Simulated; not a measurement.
# CN on Rh(111): change of the work function, part 3 of 5

Aim: the work function of Rh(111) at several coverages of CN (top site), and the dipole that each adsorbate carries.

Plane-wave DFT, PBE, built-in PAW (the session's first sound run).

So far, work function, upper face (eV): step 2 (the clean slab) 5.19; step 3 (38 atoms, coverage 0.111 ML, cell 3x3) 6.94.

In doubt: Bader basins on short bonds can need a finer grid, which would bear on Bader charges.

### Step 4. The covered slab, k-mesh 7×7×1, coverage 0.25 ML

System of this step: CN/Rh(111). The cell holds 18 atoms: 16 Rh, 1 C and 1 N. Cell: a = 5.374 Å, b = 5.374 Å, c = 27.934 Å, α = 90.0°, β = 90.0°, γ = 60.0°. Vacuum lies along c.

Another coverage, to see how the dipoles act on each other as their distance changes.

The input, input.yaml:

```yaml
crystal:
  lattice:
    - [5.374011537, -1.0e-10, 0.0]
    - [2.6870057685, 4.6540305112, 0.0]
    - [0.0, 0.0, 27.9342223862]
  atoms:
    - { symbol: Rh, position: [0.0, 0.0, 0.3221854496] }
    - { symbol: Rh, position: [0.1666666667, 0.1666666667, 0.4007246333] }
    - { symbol: Rh, position: [0.3333333333, 0.3333333333, 0.4791626081] }
    - { symbol: Rh, position: [0.0, 0.0, 0.5575319825] }
    - { symbol: Rh, position: [0.0, 0.5, 0.3221854496] }
    - { symbol: Rh, position: [0.1666666667, 0.6666666667, 0.4007246333] }
    - { symbol: Rh, position: [0.3333333333, 0.8333333333, 0.4791626081] }
    - { symbol: Rh, position: [0.0, 0.5, 0.5575319825] }
    - { symbol: Rh, position: [0.5, 0.0, 0.3221854496] }
    - { symbol: Rh, position: [0.6666666667, 0.1666666667, 0.4007246333] }
    - { symbol: Rh, position: [0.8333333333, 0.3333333333, 0.4791626081] }
    - { symbol: Rh, position: [0.5, 0.0, 0.5575319825] }
    - { symbol: Rh, position: [0.5, 0.5, 0.3221854496] }
    - { symbol: Rh, position: [0.6666666667, 0.6666666667, 0.4007246333] }
    - { symbol: Rh, position: [0.8333333333, 0.8333333333, 0.4791626081] }
    - { symbol: Rh, position: [0.5, 0.5, 0.5575319825] }
    - { symbol: C, position: [0.0, 0.0, 0.6355724581] }
    - { symbol: "N", position: [0.0, 0.0, 0.6778145504] }
kpoints:
  mp_grid: { grid: [7, 7, 1] }
hamiltonian:
  xc: pbe
scf:
  occupations: { method: fermi_dirac, width: 0.1 }
  convergence: { dr2_threshold: 1.0e-08 }
efield:
  axis: 3
  dipole_correction: true
  ramp_position: 0.97
  ramp_width: 0.06
relax:
  f_tol: 0.02
  max_steps: 60
  constraints: [{ sites: [0, 1, 4, 5, 8, 9, 12, 13] }]
output:
  bader: true
  dos: { projected: true, e_range: [-8, 4] }
  write_potential: true
  write_density: true
  volumetric_format: npy
  elf: true
```

On the command line:

```
> dft run input.yaml --threads 4 --pin off --max-ram 12288MiB --backend cpu --events-out ev --progress --plain --runs-dir out
```

Numbers of over 12 decimals in the logs are rounded to 6 here.

What it wrote:

```text
[...]
Crystal: 18 atoms, lattice volume = 698.658 Å³
Basis set: ecut = 420 eV, 13587 PW (Γ), exchange–correlation on 72×72×384 points (8 copies of the dense FFT grid, shifted against one another)
Bands: 169, of which v1, the nominal top of the filled ones, is band 141 counted from 1 (140 counted from 0)
Symmetry: 6 space group operations
[...]
k-points: 8 of 49 (time reversal used)
[...]
SCF iter   1: F=—  HF=-103073.748068 eV  |F-HF|=—  |Δ(HF+E_count)|=         —  Δρ=6.08e-3  dr2=7.78e-1  ethr=1.77e-3  p=-0.427 e·Å  D=-1.11e-1 V/Å  ΔV_dip=3.09 eV  dr2_dipole=8.96e-2  V_vac-E_F(+/−)=8.11/5.03 eV  ⟨swp⟩=8.6  Hψ=6190  notcnv=0  defer=25
[...]
SCF iter  10: F=-103073.727705 eV  HF=-103073.727705 eV  |F-HF|=4.60e-8  |Δ(HF+E_count)|=   1.73e-7  Δρ=8.05e-7  dr2=7.49e-9  ethr=3.56e-12  p=-0.461 e·Å  D=-1.19e-1 V/Å  ΔV_dip=3.34 eV  dr2_dipole=3.47e-10  V_vac-E_F(+/−)=8.51/5.18 eV  ⟨swp⟩=17.2  Hψ=10711  notcnv=0
SCF 1 converged in 10 iterations: F = -103073.727705 eV  dr2 = 7.49e-9
[...]
relax step   1: F+E_penalty+E_count = -103073.72770497 eV  Δ(F+E_penalty+E_count) = +0.000e0 eV  max|allowed force component| = 2.379e0 eV/Å  Δτ_max = 0.0000 Å  (10 SCF iters, accepted)
[...]
SCF iter  10: F=-103074.082742 eV  HF=-103074.082742 eV  |F-HF|=3.41e-8  |Δ(HF+E_count)|=   2.73e-7  Δρ=8.18e-7  dr2=6.26e-9  ethr=3.56e-12  p=-0.433 e·Å  D=-1.12e-1 V/Å  ΔV_dip=3.13 eV  dr2_dipole=1.07e-11  V_vac-E_F(+/−)=8.31/5.18 eV  ⟨swp⟩=16.2  Hψ=10644  notcnv=0
SCF 2 converged in 10 iterations: F = -103074.082742 eV  dr2 = 6.26e-9
relax step   2: F+E_penalty+E_count = -103074.08274154 eV  Δ(F+E_penalty+E_count) = -3.550e-1 eV  max|allowed force component| = 6.550e-1 eV/Å  Δτ_max = 0.1940 Å  (10 SCF iters, accepted)
SCF iter   1: F=—  HF=-103074.091209 eV  |F-HF|=—  |Δ(HF+E_count)|=         —  Δρ=1.99e-3  dr2=2.02e-2  ethr=9.89e-5  p=-0.433 e·Å  D=-1.12e-1 V/Å  ΔV_dip=3.13 eV  dr2_dipole=2.71e-3  V_vac-E_F(+/−)=8.31/5.18 eV  ⟨swp⟩=3.0  Hψ=2447  notcnv=0  defer=50
[...]
SCF iter   9: F=-103074.090897 eV  HF=-103074.090897 eV  |F-HF|=3.49e-8  |Δ(HF+E_count)|=   3.66e-8  Δρ=5.69e-7  dr2=4.85e-9  ethr=3.56e-12  p=-0.435 e·Å  D=-1.13e-1 V/Å  ΔV_dip=3.15 eV  dr2_dipole=2.92e-11  V_vac-E_F(+/−)=8.32/5.18 eV  ⟨swp⟩=14.4  Hψ=9932  notcnv=0
SCF 3 converged in 9 iterations: F = -103074.090897 eV  dr2 = 4.85e-9
relax step   3: F+E_penalty+E_count = -103074.09089742 eV  Δ(F+E_penalty+E_count) = -8.156e-3 eV  max|allowed force component| = 9.667e-2 eV/Å  Δτ_max = 0.0214 Å  (9 SCF iters, accepted)
SCF iter   1: F=—  HF=-103074.090765 eV  |F-HF|=—  |Δ(HF+E_count)|=         —  Δρ=1.32e-3  dr2=6.42e-3  ethr=2.73e-5  p=-0.435 e·Å  D=-1.13e-1 V/Å  ΔV_dip=3.15 eV  dr2_dipole=5.60e-4  V_vac-E_F(+/−)=8.32/5.18 eV  ⟨swp⟩=2.4  Hψ=2426  notcnv=0  defer=46
[...]
SCF iter   8: F=-103074.091394 eV  HF=-103074.091394 eV  |F-HF|=7.31e-8  |Δ(HF+E_count)|=   2.57e-7  Δρ=7.51e-7  dr2=6.27e-9  ethr=3.56e-12  p=-0.436 e·Å  D=-1.13e-1 V/Å  ΔV_dip=3.15 eV  dr2_dipole=2.12e-10  V_vac-E_F(+/−)=8.33/5.18 eV  ⟨swp⟩=12.6  Hψ=10463  notcnv=0
SCF 4 converged in 8 iterations: F = -103074.091394 eV  dr2 = 6.27e-9
relax step   4: F+E_penalty+E_count = -103074.09139398 eV  Δ(F+E_penalty+E_count) = -4.966e-4 eV  max|allowed force component| = 1.243e-2 eV/Å  Δτ_max = 0.0140 Å  (8 SCF iters, accepted)
[...]
SCF converged after 8 iterations
Free energy (F): -103074.091394 eV
[...]
Internal energy: -103073.239317 eV  (E = F + TS)
E sigma→0 (E₀):  -103073.665355 eV
Entropy (-TS):   -0.852077 eV (-47.338 meV/atom)
Fermi energy:    2.676382 eV
Dipole field:    D = -0.112838 V/Å  (p = -0.435671 e·Å, saw-weighted, corrected)
Work function:   Φ+ = 8.3296 eV   Φ− = 5.1775 eV
[...]
--- Forces (eV/Å), atoms counted from 1 ---
  atom   1  Rh     0.00000000     0.00000000     0.06123763
  atom   2  Rh    -0.05016291    -0.02896157     0.06440887
  atom   3  Rh     0.00000000     0.00000000    -0.00194082
  atom   4  Rh    -0.00000000    -0.00000000    -0.00790804
  atom   5  Rh    -0.04003643     0.02311504     0.04976859
  atom   6  Rh     0.00000000     0.05792314     0.06440887
  atom   7  Rh    -0.00120587     0.00069621    -0.00116206
  atom   8  Rh     0.00145939    -0.00084258    -0.00528996
  atom   9  Rh    -0.00000000    -0.04623008     0.04976859
  atom  10  Rh     0.05016291    -0.02896157     0.06440887
  atom  11  Rh    -0.00000000    -0.00139242    -0.00116206
  atom  12  Rh     0.00000000     0.00168516    -0.00528996
  atom  13  Rh     0.04003643     0.02311504     0.04976859
  atom  14  Rh    -0.00000000    -0.00000000    -0.37752393
  atom  15  Rh     0.00120587     0.00069621    -0.00116206
  atom  16  Rh    -0.00145939    -0.00084258    -0.00528996
  atom  17  C      0.00000000     0.00000000     0.01243332
  atom  18  N      0.00000000     0.00000000    -0.00939457
  max |Σ_I F_I| component: 7.99e-5 eV/Å
--- Band table (eV; the first three rows and the last of 8) ---
  k-point 0: bands = [... 137 lower, 3.0614, 3.1373, 3.1373, 3.2865, 3.2865, 3.2959, 3.4478, 3.4478, ... 24 higher]
  k-point 1: bands = [... 137 lower, 2.9480, 2.9700, 3.0367, 3.0948, 3.1380, 3.1680, 3.1916, 3.3092, ... 24 higher]
  k-point 2: bands = [... 137 lower, 2.4587, 2.6090, 2.6445, 2.6458, 2.7005, 2.8874, 2.9022, 2.9604, ... 24 higher]
  k-point 7: bands = [... 137 lower, 2.2990, 2.4408, 2.4913, 2.6019, 2.6400, 2.6509, 2.6871, 2.7952, ... 24 higher]
--- Relaxed structure (4 steps of the walk, 4 accepted, 0 SCFs on fresh bases) ---
  F+E_penalty+E_count = -103074.09139398 eV   max|allowed force component| = 1.243e-2 eV/Å
  atoms:
    - { symbol: Rh, position: [0.0, 0.0, 0.3221854496] }
    - { symbol: Rh, position: [0.166667, 0.166667, 0.400725] }
    - { symbol: Rh, position: [0.333333, 0.333333, 0.478973] }
    - { symbol: Rh, position: [0, 4.862051885222847e-19, 0.560059] }
    - { symbol: Rh, position: [0.0, 0.5, 0.3221854496] }
    - { symbol: Rh, position: [0.166667, 0.666667, 0.400725] }
    - { symbol: Rh, position: [0.333687, 0.833157, 0.479477] }
    - { symbol: Rh, position: [-9.905359564457705e-5, 0.500050, 0.557462] }
    - { symbol: Rh, position: [0.5, 0.0, 0.3221854496] }
    - { symbol: Rh, position: [0.666667, 0.166667, 0.400725] }
    - { symbol: Rh, position: [0.833157, 0.333687, 0.479477] }
    - { symbol: Rh, position: [0.500050, -9.905359564458414e-5, 0.557462] }
    - { symbol: Rh, position: [0.500000, 0.500000, 0.3221854496] }
    - { symbol: Rh, position: [0.666667, 0.666667, 0.400725] }
    - { symbol: Rh, position: [0.833157, 0.833157, 0.479477] }
    - { symbol: Rh, position: [0.500050, 0.500050, 0.557462] }
    - { symbol: C, position: [0, -1.2610440669708921e-18, 0.629017] }
    - { symbol: N, position: [0, -1.2732060687522798e-18, 0.671196] }
--- Bader charges: 18 sites ---
  site symbol  charge [e]  shift [e]
     0     Rh     -0.0448     0.0001
     1     Rh      0.0412     0.0001
     2     Rh      0.0497     0.0001
     3     Rh      0.1056     0.0004
     4     Rh     -0.0445     0.0001
     5     Rh      0.0412     0.0001
     6     Rh      0.0251     0.0001
     7     Rh      0.0467     0.0001
     8     Rh     -0.0445     0.0001
     9     Rh      0.0410     0.0001
    10     Rh      0.0251     0.0001
    11     Rh      0.0467     0.0001
    12     Rh     -0.0445     0.0001
    13     Rh      0.0523     0.0001
    14     Rh      0.0251     0.0001
    15     Rh      0.0467     0.0001
    16      C      0.6932     0.0065
    17      N     -1.0614     0.0070
  estimated error of the sums over rays = 3.7e-4 e
```

Wall time 3.1 min (4 threads of Arm Neoverse V1, shared host); peak memory 2.8 GiB; 12 min of CPU time.

Relaxation path:

```csv
step,energy less that of the first step (eV),largest force component (eV/Å)
1,0.0000,2.3792
2,-0.3550,0.6550
3,-0.3632,0.0967
4,-0.3637,0.0124
```

Forces are held to the 6 operations that the run works with; a distortion that breaks them can't arise in this run.

The atoms that moved most (Å):

```csv
atom,dx,dy,dz,length
N18,0.000,0.000,-0.185,0.185
C17,0.000,0.000,-0.183,0.183
Rh4,0.000,0.000,0.071,0.071
Rh11,0.000,0.002,0.009,0.009
Rh7,0.001,-0.001,0.009,0.009
Rh15,-0.001,-0.001,0.009,0.009
Rh3,0.000,0.000,-0.005,0.005
```

Final coordinates:

```xyz
18
Lattice="5.3740 0.0000 0.0000 2.6870 4.6540 0.0000 0.0000 0.0000 27.9342" Properties=species:S:1:pos:R:3
Rh    0.0000    0.0000    9.0000
Rh    1.3435    0.7757   11.1939
Rh    2.6870    1.5513   13.3797
Rh    0.0000    0.0000   15.6448
Rh    1.3435    2.3270    9.0000
Rh    2.6870    3.1027   11.1939
Rh    4.0319    3.8775   13.3938
Rh    1.3431    2.3272   15.5723
Rh    2.6870    0.0000    9.0000
Rh    4.0305    0.7757   11.1939
Rh    5.3740    1.5530   13.3938
Rh    2.6870   -0.0005   15.5723
Rh    4.0305    2.3270    9.0000
Rh    5.3740    3.1027   11.1939
Rh    6.7161    3.8775   13.3938
Rh    4.0309    2.3272   15.5723
C     0.0000    0.0000   17.5711
N     0.0000    0.0000   18.7493
```

This step gave:

* energy at zero smearing: -103073.6654 eV
* work function, upper face: 8.330 eV
* work function, lower face: 5.178 eV
* dipole along the normal: -0.4357 e·Å
* step between the vacuum levels: 3.152 eV

The density of states has structure finer than the step of the table below, so its rows give means over 0.25 eV, whole bins alone (the curve runs from -8 to 1.98 eV). Peaks (eV: height): -3.640: 51.7, -2.830: 44.1, -2.770: 43.1, -2.470: 65.9, -2.290: 41.1, 0.390: 40.7, 0.630: 42.7.

Density of states against energy, zero at the Fermi level; means over each step:

```csv
energy (eV),density of states (states/eV a cell)
-7.75,0
-7.50,0.290
-7.25,1.03
-7.00,1.38
-6.75,4.15
-6.50,3.09
-6.25,1.85
-6.00,4.10
-5.75,10.3
-5.50,19.1
-5.25,25.4
-5.00,27.7
-4.75,24.6
-4.50,23.3
-4.25,22.6
-4.00,18.6
-3.75,24.3
-3.50,16.8
-3.25,25.3
-3.00,28.8
-2.75,34.1
-2.50,38.0
-2.25,28.5
-2.00,29.0
-1.75,21.7
-1.50,27.3
-1.25,23.6
-1.00,23.4
-0.75,27.1
-0.50,28.5
-0.25,24.6
0.00,27.2
0.25,27.5
0.50,33.3
0.75,20.3
1.00,6.68
1.25,3.78
1.50,4.86
1.75,3.85
```

Projected DOS per atom over height of the atomic layer and energy from the Fermi level. Layers: Rh4 Rh4 Rh4 Rh4 C N from below.

Values in states/eV, 22 rows by 6 columns, each cell a mean:
```
0.20 0.18 0.19 0.20 0.07 0.04
0.28 0.22 0.24 0.30 0.17 0.07
0.91 0.82 0.80 0.93 0.10 0.06
1.83 2.09 2.05 1.64 0.05 0.12
1.77 1.40 1.37 1.59 0.07 0.28
2.02 1.27 1.18 2.10 0.14 0.62
1.73 1.26 1.24 1.68 0.34 0.87
1.91 1.31 1.35 1.70 0.51 1.04
1.86 1.02 1.04 1.56 0.61 2.12
2.30 1.56 1.64 1.93 0.91 2.11
1.97 1.99 2.06 1.93 0.71 0.71
1.20 1.50 1.51 1.30 0.85 0.49
1.18 1.23 1.33 1.18 0.43 0.21
1.27 1.22 1.15 1.34 0.19 0.07
1.34 1.45 1.38 1.49 0.11 0.04
1.11 2.23 2.24 1.17 0.14 0.04
0.48 1.86 1.80 0.51 0.13 0.02
0.11 0.46 0.49 0.12 0.14 0.02
0.04 0.15 0.11 0.19 0.98 0.14
0.02 0.08 0.13 0.22 0.89 0.12
0.01 0.06 0.07 0.03 0.06 0.01
0.00 0.00 0.00 0.00 0.00 0.00
```
Columns: height of the atomic layer (Å) from 9 to 18.7 (not evenly spaced); rows upwards: energy from the Fermi level (eV) from -7.96 to 1.95.

ELF in the ca plane at fractional y = 0.000, with atoms of Rh and C and N within 0.2 Å of it. It is the smooth field of the valence electrons, not physical close to the nuclei.

Ten even steps from '0' (0.00) to '9' (0.94), each cell a mean:
```
22222222222213787548458559996310000000000000
22222222222222455337778789975200000000000000
22343222343222222224555567653100000000000000
22443222344222222211122233321000000000000000
22233222232222343210000011100000000000000000
22222222222224676410000000000000000000000000
22222212222225787520000000000000000000000000
22222222222224787510000000000000000000000000
22222222222223555310000000000000000000000000
22343222343222222210011122210000000000000000
22443222344222222222344455542100000000000000
22233222233222333236677778864200000000000000
22222222222223677448668779986310000000000000
22222212223213787548238439997310000000000000
```
Columns run along c (16.0 Å, from fractional 0.36 to 0.94 of the cell), rows up along a (5.4 Å). Atoms in or near the plane, at fractional coordinates: Rh at (0.56, 0.00), Rh at (0.56, 0.50), C at (0.63, 0.00), N at (0.67, 0.00).

Electrostatic potential energy in the ca plane at fractional y = 0.000, with atoms of Rh and C and N within 0.2 Å of it. With pseudopotentials it is smooth inside the atoms' cores, unlike the true potential.

Ten even steps from '0' (-78 eV) to '9' (10 eV), each cell a mean:
```
00158999999999998610037622532599999999999999
43579888899988889853478877887899999999999999
88899876789876789988889999999999999999999999
98999865688865689988899999999999999999999999
76789877789877789876689999999999999999999999
21268988899988898621268999999999999999999999
00048999999999998400048999999999999999999999
00158999999999998510048999999999999999999999
43579888899988888753479999999999999999999999
88899876789876789988889999999999999999999999
88999865688865689988899999999999999999999999
76789877789877789876689988999999999999999999
21268988899988898731158755755799999999999999
00048999999999998500027510321499999999999999
```
Columns run along c (16.0 Å, from fractional 0.31 to 0.88 of the cell; values clipped at the 3rd and 97th percentile), rows up along a (5.4 Å). Atoms in or near the plane, at fractional coordinates: Rh at (0.32, 0.00), Rh at (0.56, 0.00), Rh at (0.32, 0.50), Rh at (0.56, 0.50), C at (0.63, 0.00), N at (0.67, 0.00).

Valence density in the ca plane at fractional y = 0.000, with atoms of Rh and C and N within 0.2 Å of it. It is the smooth field of the valence electrons, not physical close to the nuclei.

Values in units of 1e0 e/Å³, 8 rows by 16 columns, each cell a mean:
```
6.7 1.1 0.4 0.3 0.3 0.3 2.7 5.5 0.9 1.7 1.9 0.1 0.0 0.0 0.0 0.0
0.6 0.3 1.2 0.6 1.0 0.8 0.4 0.6 0.2 0.2 0.2 0.0 0.0 0.0 0.0 0.0
1.4 0.4 0.9 0.5 0.8 0.6 0.8 1.1 0.1 0.0 0.0 0.0 0.0 0.0 0.0 0.0
9.5 1.4 0.3 0.2 0.3 0.3 4.6 7.1 0.2 0.0 0.0 0.0 0.0 0.0 0.0 0.0
6.8 1.1 0.4 0.3 0.3 0.4 3.4 5.1 0.1 0.0 0.0 0.0 0.0 0.0 0.0 0.0
0.6 0.3 1.2 0.6 1.0 0.8 0.4 0.5 0.1 0.0 0.0 0.0 0.0 0.0 0.0 0.0
1.4 0.4 0.9 0.5 0.8 0.6 0.7 1.2 0.3 0.4 0.4 0.0 0.0 0.0 0.0 0.0
9.5 1.4 0.3 0.2 0.3 0.3 3.7 7.7 1.2 2.3 2.6 0.2 0.0 0.0 0.0 0.0
```
Columns run along c (16.0 Å, from fractional 0.31 to 0.88 of the cell), rows up along a (5.4 Å). Atoms in or near the plane, at fractional coordinates: Rh at (0.32, 0.00), Rh at (0.56, 0.00), Rh at (0.32, 0.50), Rh at (0.56, 0.50), C at (0.63, 0.00), N at (0.67, 0.00).

The relaxation took 4 steps and lowered the energy by 0.36 eV; the largest force on the free atoms ends at 0.012 eV/Å.

By hand: a sheet of dipoles makes a step −p/(ε₀A) in the electron's potential. With e/ε₀ = 180.95 V·Å, p = -0.4357 e·Å and A = 25.01 Å², that is −180.95 × (-0.4357) / 25.01 = +3.152 eV, and the two vacuum levels of the run differ by +3.152 eV.

The covered face has 8.33 eV, +3.14 eV against the clean one; the bare back face has moved by -0.01 eV, a measure of how thin the slab is.

### Step 5. The covered slab, k-mesh 7×7×1, coverage 0.5 ML

System of this step: CN/Rh(111). The cell holds 20 atoms: 16 Rh, 2 C and 2 N. Cell: a = 5.374 Å, b = 5.374 Å, c = 27.934 Å, α = 90.0°, β = 90.0°, γ = 60.0°. Vacuum lies along c.

Another coverage, to see how the dipoles act on each other as their distance changes.

input.yaml, as its differences from that of step 4:

```diff
@@ -23,3 +23,5 @@
     - { symbol: C, position: [0.0, 0.0, 0.6355724581] }
+    - { symbol: C, position: [0.5, 0.0, 0.6355724581] }
     - { symbol: "N", position: [0.0, 0.0, 0.6778145504] }
+    - { symbol: "N", position: [0.5, 0.0, 0.6778145504] }
 kpoints:
@@ -46,2 +48 @@
   volumetric_format: npy
-  elf: true
```

What it wrote:

```text
[...]
Crystal: 20 atoms, lattice volume = 698.658 Å³
Basis set: ecut = 420 eV, 13587 PW (Γ), exchange–correlation on 72×72×384 points (8 copies of the dense FFT grid, shifted against one another)
Bands: 174, of which v1, the nominal top of the filled ones, is band 145 counted from 1 (144 counted from 0)
Symmetry: 4 space group operations
[...]
2     Rh      0.0209     0.0001
     3     Rh      0.1384     0.0001
     4     Rh     -0.0426     0.0001
     5     Rh      0.0505     0.0001
     6     Rh     -0.0069     0.0001
     7     Rh      0.0744     0.0002
[...]
16      C      0.7276     0.0092
    17      C      0.7276     0.0092
    18      N     -0.9550     0.0093
    19      N     -0.9550     0.0093
  estimated error of the sums over rays = 4.4e-4 e
[key lines of the parts left out:]
SCF converged after 7 iterations
Free energy (F): -103706.974003 eV
Fermi energy:    2.779787 eV
Dipole field:    D = -0.133126 V/Å  (p = -0.514002 e·Å, saw-weighted, corrected)
Work function:   Φ+ = 8.8844 eV   Φ− = 5.1656 eV
```

Wall time 7.1 min (4 threads); peak memory 3.5 GiB.

Step by step:

```csv
step,energy less that of the first step (eV),largest force component (eV/Å)
1,0.0000,2.4623
2,-0.7707,0.8092
3,-0.8003,0.1813
4,-0.8025,0.0223
5,-0.8025,0.0026
```

The run keeps the 4 symmetry operations that it works with, so distortions that break them were not tested.

The atoms that moved most (Å):

```csv
atom,dx,dy,dz,length
C18,0.000,0.016,-0.173,0.174
C17,0.000,0.016,-0.173,0.174
N20,0.000,0.014,-0.167,0.168
N19,0.000,0.014,-0.167,0.168
Rh4,0.000,0.013,0.098,0.099
Rh12,0.000,0.013,0.098,0.099
Rh15,0.000,-0.006,0.017,0.018
Rh7,0.000,-0.006,0.017,0.018
```

Final coordinates:

```
Rh C N
1.0
     5.37401    0.00000    0.00000
     2.68701    4.65403    0.00000
     0.00000    0.00000   27.93422
Rh C N
16 2 2
Direct
  0.00000 0.00000 0.32219
  0.16667 0.16667 0.40072
  0.33325 0.33350 0.47936
  0.99866 0.00269 0.56104
  0.00000 0.50000 0.32219
  0.16667 0.66667 0.40072
  0.33394 0.83211 0.47977
  0.99897 0.50205 0.55726
  0.50000 0.00000 0.32219
  0.66667 0.16667 0.40072
  0.83325 0.33350 0.47936
  0.49866 0.00269 0.56104
  0.50000 0.50000 0.32219
  0.66667 0.66667 0.40072
  0.83394 0.83211 0.47977
  0.49897 0.50205 0.55726
  0.99832 0.00336 0.62939
  0.49832 0.00336 0.62939
  0.99854 0.00291 0.67183
  0.49854 0.00291 0.67183
```

The density of states has structure finer than the step of the table below, so its rows give means over 0.25 eV, whole bins alone (the curve runs from -8 to 1.98 eV). Peaks (eV: height): -3.880: 44.6, -2.830: 46.4, -2.770: 50.3, -2.620: 43.8, -2.440: 46.9, -1.560: 41.3, 0.570: 49.3.

Density of states against energy, zero at the Fermi level; means over each step:

```csv
energy (eV),density of states (states/eV a cell)
-7.75,0.353
-7.50,2.03
-7.25,3.36
-7.00,2.98
-6.75,4.21
-6.50,4.15
-6.25,3.30
-6.00,3.61
-5.75,9.32
-5.50,18.7
-5.25,24.7
-5.00,30.0
-4.75,25.8
-4.50,24.4
-4.25,21.5
-4.00,20.1
-3.75,22.4
-3.50,18.9
-3.25,27.3
-3.00,30.0
-2.75,38.6
-2.50,39.8
-2.25,28.6
-2.00,25.7
-1.75,24.4
-1.50,28.7
-1.25,27.3
-1.00,24.1
-0.75,27.3
-0.50,27.2
-0.25,24.1
0.00,26.4
0.25,27.1
0.50,32.8
0.75,17.0
1.00,7.54
1.25,4.58
1.50,5.04
1.75,5.72
```

The relaxation took 5 steps and lowered the energy by 0.80 eV; the largest force on the free atoms ends at 0.0026 eV/Å.

The covered face has 8.88 eV, +3.70 eV against the clean one; the bare back face has moved by -0.03 eV, a measure of how thin the slab is.

(Continued in part 4 of 5.)

[Logs are printed without paths, hosts, clocks, repeated set-up lines and the standing remarks that a program may print on its own settings, such as how far it seeks lower states.]

[Hosts, paths, dates, database ids (printed as entryN), source tags and the programs' standing remarks are cut or masked in the printed files.]

[Maps of the electrostatic potential energy from the program leave out the sawtooth potential of an applied field or a dipole correction, so their vacuum need not be flat; planar profiles and work functions include it.]

[The density of states shown here was stored with 400 of the rows of the run's finer table, so its peaks can read low, often by over a quarter, or be missed, and its means over a window can be off by a tenth or more.]
